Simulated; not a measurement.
**Be(0001) + 1 ML F (hollow) / vacuum / Be(0001): current against voltage**

Aim: the current through Be(0001) + 1 ML F (hollow) / vacuum / Be(0001) against voltage, with the density solved under bias.

Method: plane-wave DFT, PBE, PAW files; relaxation of a short slab with its outermost layers held, in the first sound run; inputs show where later runs differ.

**1. Set-up**

The cell holds 9 atoms: 8 Be and 1 F. Its edges and angles: a = 2.287 Å, b = 2.287 Å, c = 31.565 Å, α = 90.0°, β = 90.0°, γ = 120.0°. It derives from Be. Vacuum lies along c.

**2. Relaxing the junction's middle**

The distances at the junction aren't known in advance. A short slab of four layers a side finds them cheaply; its lowest layers are held, and so are the top ones, which fixes the distance between the electrodes.

Input file input.yaml:

```yaml
crystal:
  lattice:
    - [2.2866, 0.0, 0.0]
    - [-1.1433, 1.9802536883, 0.0]
    - [0.0, 0.0, 31.5648297966]
  atoms:
    - { symbol: Be, position: [0.3333333333, 0.6666666667, 0.1900849787] }
    - { symbol: Be, position: [0.0, 0.0, 0.2468459374] }
    - { symbol: Be, position: [0.3333333333, 0.6666666667, 0.3036068961] }
    - { symbol: Be, position: [0.0, 0.0, 0.3603678548] }
    - { symbol: F, position: [0.3333333333, 0.6666666667, 0.4020259218] }
    - { symbol: Be, position: [0.0, 0.0, 0.5445896559] }
    - { symbol: Be, position: [0.3333333333, 0.6666666667, 0.6013506146] }
    - { symbol: Be, position: [0.0, 0.0, 0.6581115732] }
    - { symbol: Be, position: [0.3333333333, 0.6666666667, 0.7148725319] }
kpoints:
  mp_grid: { grid: [13, 13, 1] }
hamiltonian:
  xc: pbe
scf:
  occupations: { method: fermi_dirac, width: 0.1 }
relax:
  f_tol: 0.03
  max_steps: 80
  constraints: [{ sites: [0, 1, 8, 7] }]
output:
  write_potential: true
  write_density: true
  volumetric_format: npy
```

Started as:

```console
> dft run input.yaml --threads 8 --pin off --max-ram 14336MiB --backend cpu --events-out ev --progress --plain --runs-dir out
```

Numbers of over 12 decimals in the logs are rounded to 6 here.

The log of the run:

```text
Engine: dft, x86_64-unknown-linux-gnu
Pseudopotentials: kind: paw
Pseudopotential: Be, paw, valence charge 2, recommended cutoff 420 eV (normal), Be.paw
Pseudopotential: F, paw, valence charge 7, recommended cutoff 420 eV (normal), F.paw
Functional definition: PBE
  parameter kappa = 0.804
  parameter beta = 0.066725
  exchange = pbe_x(kappa = kappa, mu = beta*pi^2/3)
  correlation = pbe_c(beta = beta)
Crystal: 9 atoms, lattice volume = 142.927 Å³
Basis set: ecut = 420 eV, 2781 PW (Γ), exchange–correlation on 32×32×432 points (8 copies of the dense FFT grid, shifted against one another)
Bands: 21, of which v1, the nominal top of the filled ones, is band 12 counted from 1 (11 counted from 0)
Symmetry: 6 space group operations
Space group: P3m1 (ITA 156), of the structure as read, at distance tolerance 5.2e-5 Å
k-points: 21 of 169 (time reversal used)
Non-local potential: Be, projectors of the file, l = 0: 2, l = 1: 2, l = 2: 1
Non-local potential: F, projectors of the file, l = 0: 2, l = 1: 2, l = 2: 1
PAW form: soft (Blöchl's): semilocal exchange-correlation on the pseudo side does not see the compensation charge
PAW one-centre angular grid: Be, 110 points (default); XC on 64 Gauss nodes
PAW one-centre angular grid: F, 110 points (default); XC on 64 Gauss nodes
Initial density: superposition of atomic densities (neutral atoms: chi_scale 0, normalization atom), corrected by the library's trained network
Initial wavefunctions: pseudopotential atomic-orbital guess
Functional: x = pbe(κ = 0.804, μ = 0.219515), c = pbe(β = 0.066725)
SCF iter   1: F=—  HF=-1549.970885 eV  |F-HF|=—  |Δ(HF+E_count)|=         —  Δρ=2.53e-2  dr2=9.42e1  ethr=1.77e-3  ⟨swp⟩=11.5  Hψ=4037  notcnv=0  defer=17
preconditioner: auto → LDOS  [metal: Δε(μ)=0.093 eV  Ē_g=9.316 eV  σ=0.100 eV  W_gap=0.22  n_scr=20 (ndim 8)  ℏωp=14.2 eV  f_vac=0.380  D(μ)=1.80/eV (n_scr^D=14)  β→1.0]
SCF iter   2: F=—  HF=-1554.162206 eV  |F-HF|=—  |Δ(HF+E_count)|=    4.19e0  Δρ=4.69e-2  dr2=4.14e2  ethr=1.77e-3  ⟨swp⟩=4.4  Hψ=1117  notcnv=0  defer=43  recentre
SCF iter   3: F=—  HF=-1548.499782 eV  |F-HF|=—  |Δ(HF+E_count)|=    5.66e0  Δρ=5.66e-3  dr2=2.29e0  ethr=1.77e-3  ⟨swp⟩=2.5  Hψ=989  notcnv=0  defer=31
SCF iter   4: F=—  HF=-1548.460644 eV  |F-HF|=—  |Δ(HF+E_count)|=   3.91e-2  Δρ=2.44e-3  dr2=2.24e-1  ethr=1.77e-3  ⟨swp⟩=1.4  Hψ=635  notcnv=0  defer=32
SCF iter   5: F=—  HF=-1548.455024 eV  |F-HF|=—  |Δ(HF+E_count)|=   5.62e-3  Δρ=1.21e-3  dr2=2.37e-2  ethr=9.75e-4  ⟨swp⟩=1.4  Hψ=468  notcnv=0  defer=36
SCF iter   6: F=—  HF=-1548.454625 eV  |F-HF|=—  |Δ(HF+E_count)|=   4.00e-4  Δρ=5.76e-4  dr2=5.22e-3  ethr=1.03e-4  ⟨swp⟩=1.0  Hψ=391  notcnv=0  defer=36
SCF iter   7: F=—  HF=-1548.454560 eV  |F-HF|=—  |Δ(HF+E_count)|=   6.43e-5  Δρ=1.95e-4  dr2=5.07e-4  ethr=2.27e-5  ⟨swp⟩=1.1  Hψ=413  notcnv=0  defer=37
SCF iter   8: F=-1548.454551 eV  HF=-1548.454553 eV  |F-HF|=1.14e-6  |Δ(HF+E_count)|=   7.60e-6  Δρ=2.77e-5  dr2=2.54e-6  ethr=9.78e-8  ⟨swp⟩=12.4  Hψ=3727  notcnv=0
SCF 1 converged in 8 iterations: F = -1548.454551 eV  dr2 = 2.54e-6
  greatest PAW one-centre occupation: 0.937 electrons in one spin orbital (limit 2), on the F atom at site 4 (counted from 0), in its partial waves of l = 0
relax step   1: F+E_penalty+E_count = -1548.45455146 eV  Δ(F+E_penalty+E_count) = +0.000e0 eV  max|allowed force component| = 3.670e0 eV/Å  Δτ_max = 0.0000 Å  (8 SCF iters, dr2 threshold 2.25e-5 eV, accepted)
Initial density: handed on by an earlier stage of this run
Initial wavefunctions: those handed on with the density
SCF iter   1: F=—  HF=-1549.012094 eV  |F-HF|=—  |Δ(HF+E_count)|=         —  Δρ=1.18e-2  dr2=1.15e0  ethr=3.10e-3  ⟨swp⟩=4.7  Hψ=1846  notcnv=0  defer=17
preconditioner: auto → LDOS  [metal: Δε(μ)=0.071 eV  Ē_g=9.278 eV  σ=0.100 eV  W_gap=0.17  n_scr=20 (ndim 8)  ℏωp=14.2 eV  f_vac=0.382  D(μ)=1.87/eV (n_scr^D=14)  β→1.0]
SCF iter   2: F=—  HF=-1548.939392 eV  |F-HF|=—  |Δ(HF+E_count)|=   7.27e-2  Δρ=6.01e-3  dr2=5.13e-2  ethr=3.10e-3  ⟨swp⟩=2.1  Hψ=857  notcnv=0  defer=40
SCF iter   3: F=—  HF=-1548.934039 eV  |F-HF|=—  |Δ(HF+E_count)|=   5.35e-3  Δρ=1.53e-3  dr2=1.83e-2  ethr=2.23e-4  ⟨swp⟩=2.1  Hψ=755  notcnv=0  defer=46
SCF iter   4: F=—  HF=-1548.932889 eV  |F-HF|=—  |Δ(HF+E_count)|=   1.15e-3  Δρ=8.81e-4  dr2=5.33e-3  ethr=7.95e-5  ⟨swp⟩=1.4  Hψ=457  notcnv=0  defer=46
SCF iter   5: F=—  HF=-1548.932651 eV  |F-HF|=—  |Δ(HF+E_count)|=   2.38e-4  Δρ=3.71e-4  dr2=5.45e-4  ethr=2.32e-5  ⟨swp⟩=2.1  Hψ=589  notcnv=0  defer=46
SCF iter   6: F=-1548.932600 eV  HF=-1548.932603 eV  |F-HF|=3.13e-6  |Δ(HF+E_count)|=   4.79e-5  Δρ=6.44e-5  dr2=6.63e-6  ethr=4.35e-7  ⟨swp⟩=12.0  Hψ=3981  notcnv=0
SCF 2 converged in 6 iterations: F = -1548.932600 eV  dr2 = 6.63e-6
  greatest PAW one-centre occupation: 0.936 electrons in one spin orbital (limit 2), on the F atom at site 4 (counted from 0), in its partial waves of l = 0
relax step   2: F+E_penalty+E_count = -1548.93260003 eV  Δ(F+E_penalty+E_count) = -4.780e-1 eV  max|allowed force component| = 2.350e0 eV/Å  Δτ_max = 0.1302 Å  (6 SCF iters, dr2 threshold 1.00e-4 eV, accepted)
SCF iter   1: F=—  HF=-1549.336630 eV  |F-HF|=—  |Δ(HF+E_count)|=         —  Δρ=1.31e-2  dr2=4.01e0  ethr=3.10e-3  ⟨swp⟩=4.7  Hψ=1915  notcnv=0  defer=31
preconditioner: auto → LDOS  [metal: Δε(μ)=0.163 eV  Ē_g=9.957 eV  σ=0.100 eV  W_gap=0.36  n_scr=20 (ndim 8)  ℏωp=14.2 eV  f_vac=0.388  D(μ)=1.67/eV (n_scr^D=14)  β→1.0]
SCF iter   2: F=—  HF=-1549.150954 eV  |F-HF|=—  |Δ(HF+E_count)|=   1.86e-1  Δρ=8.47e-3  dr2=1.72e-1  ethr=3.10e-3  ⟨swp⟩=2.6  Hψ=999  notcnv=0  defer=48
SCF iter   3: F=—  HF=-1549.125404 eV  |F-HF|=—  |Δ(HF+E_count)|=   2.56e-2  Δρ=1.36e-3  dr2=2.70e-2  ethr=7.50e-4  ⟨swp⟩=2.3  Hψ=988  notcnv=0  defer=50
SCF iter   4: F=—  HF=-1549.122758 eV  |F-HF|=—  |Δ(HF+E_count)|=   2.65e-3  Δρ=1.02e-3  dr2=6.88e-3  ethr=1.17e-4  ⟨swp⟩=1.7  Hψ=475  notcnv=0  defer=50
SCF iter   5: F=—  HF=-1549.122253 eV  |F-HF|=—  |Δ(HF+E_count)|=   5.05e-4  Δρ=5.48e-4  dr2=1.34e-3  ethr=2.99e-5  ⟨swp⟩=2.1  Hψ=548  notcnv=0  defer=50
SCF iter   6: F=—  HF=-1549.122034 eV  |F-HF|=—  |Δ(HF+E_count)|=   2.19e-4  Δρ=7.27e-5  dr2=3.56e-5  ethr=5.84e-6  ⟨swp⟩=2.1  Hψ=692  notcnv=0  defer=50
SCF iter   7: F=-1549.122033 eV  HF=-1549.122034 eV  |F-HF|=2.50e-7  |Δ(HF+E_count)|=   7.68e-7  Δρ=2.32e-5  dr2=8.31e-7  ethr=1.55e-7  ⟨swp⟩=12.7  Hψ=3554  notcnv=0
SCF 3 converged in 7 iterations: F = -1549.122033 eV  dr2 = 8.31e-7
  Residual-converged pass: ⟨swp⟩=1.0  Hψ=526  notcnv=0  max |occ|·‖R‖ = 7.0e-9 eV (tolerance 1.0e-8 eV)  dr2=8.31e-7  dr2_onsite=1.63e-8  max |Δocc| = 6.7e-11
  greatest PAW one-centre occupation: 0.935 electrons in one spin orbital (limit 2), on the F atom at site 4 (counted from 0), in its partial waves of l = 0
relax step   3: F+E_penalty+E_count = -1549.12203348 eV  Δ(F+E_penalty+E_count) = -1.894e-1 eV  max|allowed force component| = 8.343e-1 eV/Å  Δτ_max = 0.1777 Å  (7 SCF iters, dr2 threshold 1.00e-4 eV, accepted)
[...]
relax step   4: F+E_penalty+E_count = -1549.14049537 eV  Δ(F+E_penalty+E_count) = -1.846e-2 eV  max|allowed force component| = 2.218e-1 eV/Å  Δτ_max = 0.0914 Å  (6 SCF iters, dr2 threshold 8.77e-5 eV, accepted)
[...]
relax step   5: F+E_penalty+E_count = -1549.14300963 eV  Δ(F+E_penalty+E_count) = -2.514e-3 eV  max|allowed force component| = 5.564e-3 eV/Å  Δτ_max = 0.0364 Å  (6 SCF iters, dr2 threshold 3.47e-6 eV, accepted)
iter 1 solved again at ethr=6.07e-9 eV; its pass at ethr=3.10e-3 eV (dr2=1.40e-6 eV) is discarded
SCF iter   1: F=—  HF=-1549.142994 eV  |F-HF|=—  |Δ(HF+E_count)|=         —  Δρ=1.17e-5  dr2=1.40e-6  ethr=6.07e-9  ⟨swp⟩=1.0  Hψ=1386  notcnv=0  defer=49
preconditioner: auto → LDOS  [metal: Δε(μ)=0.035 eV  Ē_g=10.131 eV  σ=0.100 eV  W_gap=0.09  n_scr=20 (ndim 8)  ℏωp=14.2 eV  f_vac=0.382  D(μ)=1.89/eV (n_scr^D=14)  β→1.0]
SCF iter   2: F=—  HF=-1549.143011 eV  |F-HF|=—  |Δ(HF+E_count)|=   1.63e-5  Δρ=9.37e-6  dr2=5.07e-7  ethr=6.07e-9  ⟨swp⟩=2.0  Hψ=604  notcnv=0  defer=49
SCF iter   3: F=-1549.143011 eV  HF=-1549.143011 eV  |F-HF|=1.10e-9  |Δ(HF+E_count)|=   5.45e-8  Δρ=1.96e-6  dr2=1.56e-8  ethr=4.35e-10  ⟨swp⟩=9.5  Hψ=2978  notcnv=0
SCF 6 converged in 3 iterations: F = -1549.143011 eV  dr2 = 1.56e-8
relax step   6: F+E_penalty+E_count = -1549.14301063 eV  Δ(F+E_penalty+E_count) = -1.006e-6 eV  max|allowed force component| = 5.975e-3 eV/Å  Δτ_max = 0.0000 Å  (3 SCF iters, accepted)
NSCF: frozen V_eff on 21 k-points
the band table was solved once a step of the walk had ended and its energy, with any forces and stress, was formed, with the checks that follow a solve (3706 applications of the Hamiltonian). They found nothing against the state; the energy, forces and stress were not computed again (output.eigenvalues in the input reference)
WARN: The output density's exchange-correlation potential varies sharply where the density is thin. Do not read a vacuum level from v_tot or v_xc, or from such a field of the output density. On a cell that repeats whose density bears no net charge and no dipole along the vacuum's axis use v_es (v_loc + v_h of the components); under efield.dipole_correction with no amplitude use v_es + v_field, which holds any externa [...]
SCF converged after 3 iterations
Free energy (F): -1549.143011 eV
Harris-Foulkes:  -1549.143011 eV  (|F-HF|=1.10e-9)
Internal energy: -1549.081594 eV  (E = F + TS)
E sigma→0 (E₀):  -1549.112302 eV
Entropy (-TS):   -0.061416 eV (-6.824 meV/atom)
Fermi energy:    1.355579 eV
--- Per-component energies (eV) ---
  E_band       = -137.263161
  E_kinetic    = 369.202210
  E_local      = -13029.594053  (includes V_loc(G=0)·N_el)
  E_nonlocal   = 109.882596
  E_hartree    = 6377.820142
  E_xc         = -234.654148
  E_vxc        = -264.385771  (∫ρ·V_xc dr)
  E_paw        = -677.448275  (= ΣΔE_a)
  E_vpaw       = -78.003879  (= ΣTr[D̂ρ^β])
  E_aug_tail   = 0.002110  (compensation charges beyond the density's cutoff)
  E_ewald      = 5535.707824
  E_smearing   = -0.061416  (= −TS)
  E_closure    = -0.000000  (closes the sum)
  Σ components = -1549.143011   (vs F -1549.143011, Δ=0.00e0)
--- Forces (eV/Å), atoms counted from 1 ---
  atom   1  Be    -0.00000000    -0.00000000    -0.16612756
  atom   2  Be     0.00000000     0.00000000     0.17230314
  atom   3  Be    -0.00000000    -0.00000000    -0.00597516
  atom   4  Be    -0.00000000    -0.00000000    -0.00120881
  atom   5  F      0.00000000     0.00000000     0.00423026
  atom   6  Be     0.00000000     0.00000000    -0.00465405
  atom   7  Be    -0.00000000    -0.00000000     0.00127902
  atom   8  Be     0.00000000     0.00000000    -0.18254837
  atom   9  Be    -0.00000000    -0.00000000     0.18270700
  max |Σ_I F_I| component: 5.47e-6 eV/Å
--- Band table (eV; the first three rows and the last of 21) ---
  k-point 0: bands = [... 8 lower, -4.5654, -4.5654, -1.8904, -1.3676, -0.7679, 4.1453, 4.8223, 5.9737, ... 5 higher]
  k-point 1: bands = [... 8 lower, -4.6462, -4.5495, -1.7177, -1.1776, -0.5567, 4.2600, 4.9503, 6.1808, ... 5 higher]
  k-point 2: bands = [... 8 lower, -4.4962, -4.0380, -1.2100, -0.6163, 0.0752, 4.5546, 5.3150, 6.7768, ... 5 higher]
  k-point 20: bands = [... 8 lower, 1.0456, 1.3800, 1.5596, 1.8207, 2.0387, 2.3913, 2.8916, 3.8009, ... 5 higher]
--- Relaxed structure (6 steps of the walk, 6 accepted, 0 SCFs on fresh bases) ---
  F+E_penalty+E_count = -1549.14301063 eV   max|allowed force component| = 5.975e-3 eV/Å
  atoms:
    - { symbol: Be, position: [0.333333, 0.666667, 0.190085] }
    - { symbol: Be, position: [0, -3.0839528462168923e-17, 0.246846] }
    - { symbol: Be, position: [0.333333, 0.666667, 0.304152] }
    - { symbol: Be, position: [0, -3.0839528462168923e-17, 0.362776] }
    - { symbol: F, position: [0.333333, 0.666667, 0.394016] }
    - { symbol: Be, position: [0, -3.0839528462168923e-17, 0.541712] }
    - { symbol: Be, position: [0.333333, 0.666667, 0.600127] }
    - { symbol: Be, position: [0, -3.0839528462168923e-17, 0.658112] }
    - { symbol: Be, position: [0.333333, 0.666667, 0.714873] }
```

The job ended after 4.5 s (8 threads of Intel Xeon Platinum 8488C (Sapphire Rapids), shared host; peak memory 0.57 GiB; 29 s of CPU time).

This run has no spin polarisation although its electron count is odd.

Relaxation path:

```
step  energy less that of the first step (eV)  largest force component (eV/Å)
   1                                   0.0000                          3.6699
   2                                  -0.4780                          2.3500
   3                                  -0.6675                          0.8343
   4                                  -0.6859                          0.2218
   5                                  -0.6885                          0.0056
   6                                  -0.6885                          0.0060
```

The run keeps the 6 symmetry operations that it works with, so distortions that break them were not tested.

The atoms that moved most (Å):

```
atom     dx     dy      dz  length
  F5  0.000  0.000  -0.253   0.253
 Be6  0.000  0.000  -0.091   0.091
 Be4  0.000  0.000   0.076   0.076
 Be7  0.000  0.000  -0.039   0.039
 Be3  0.000  0.000   0.017   0.017
```

Numbers from this step:

```
free energy             : -1549.1430 eV
energy at zero smearing : -1549.1123 eV
Fermi energy            : 1.356 eV
```

The largest force component on a free atom ends at 0.0060 eV/Å, under the tolerance of 0.03, after 6 steps.

[end of part 1 of 2]

[Logs are printed without paths, hosts, clocks, repeated set-up lines and the standing remarks that a program may print on its own settings, such as how far it seeks lower states.]

[Hosts, paths, dates, database ids (printed as entryN), source tags and the programs' standing remarks are cut or masked in the printed files.]
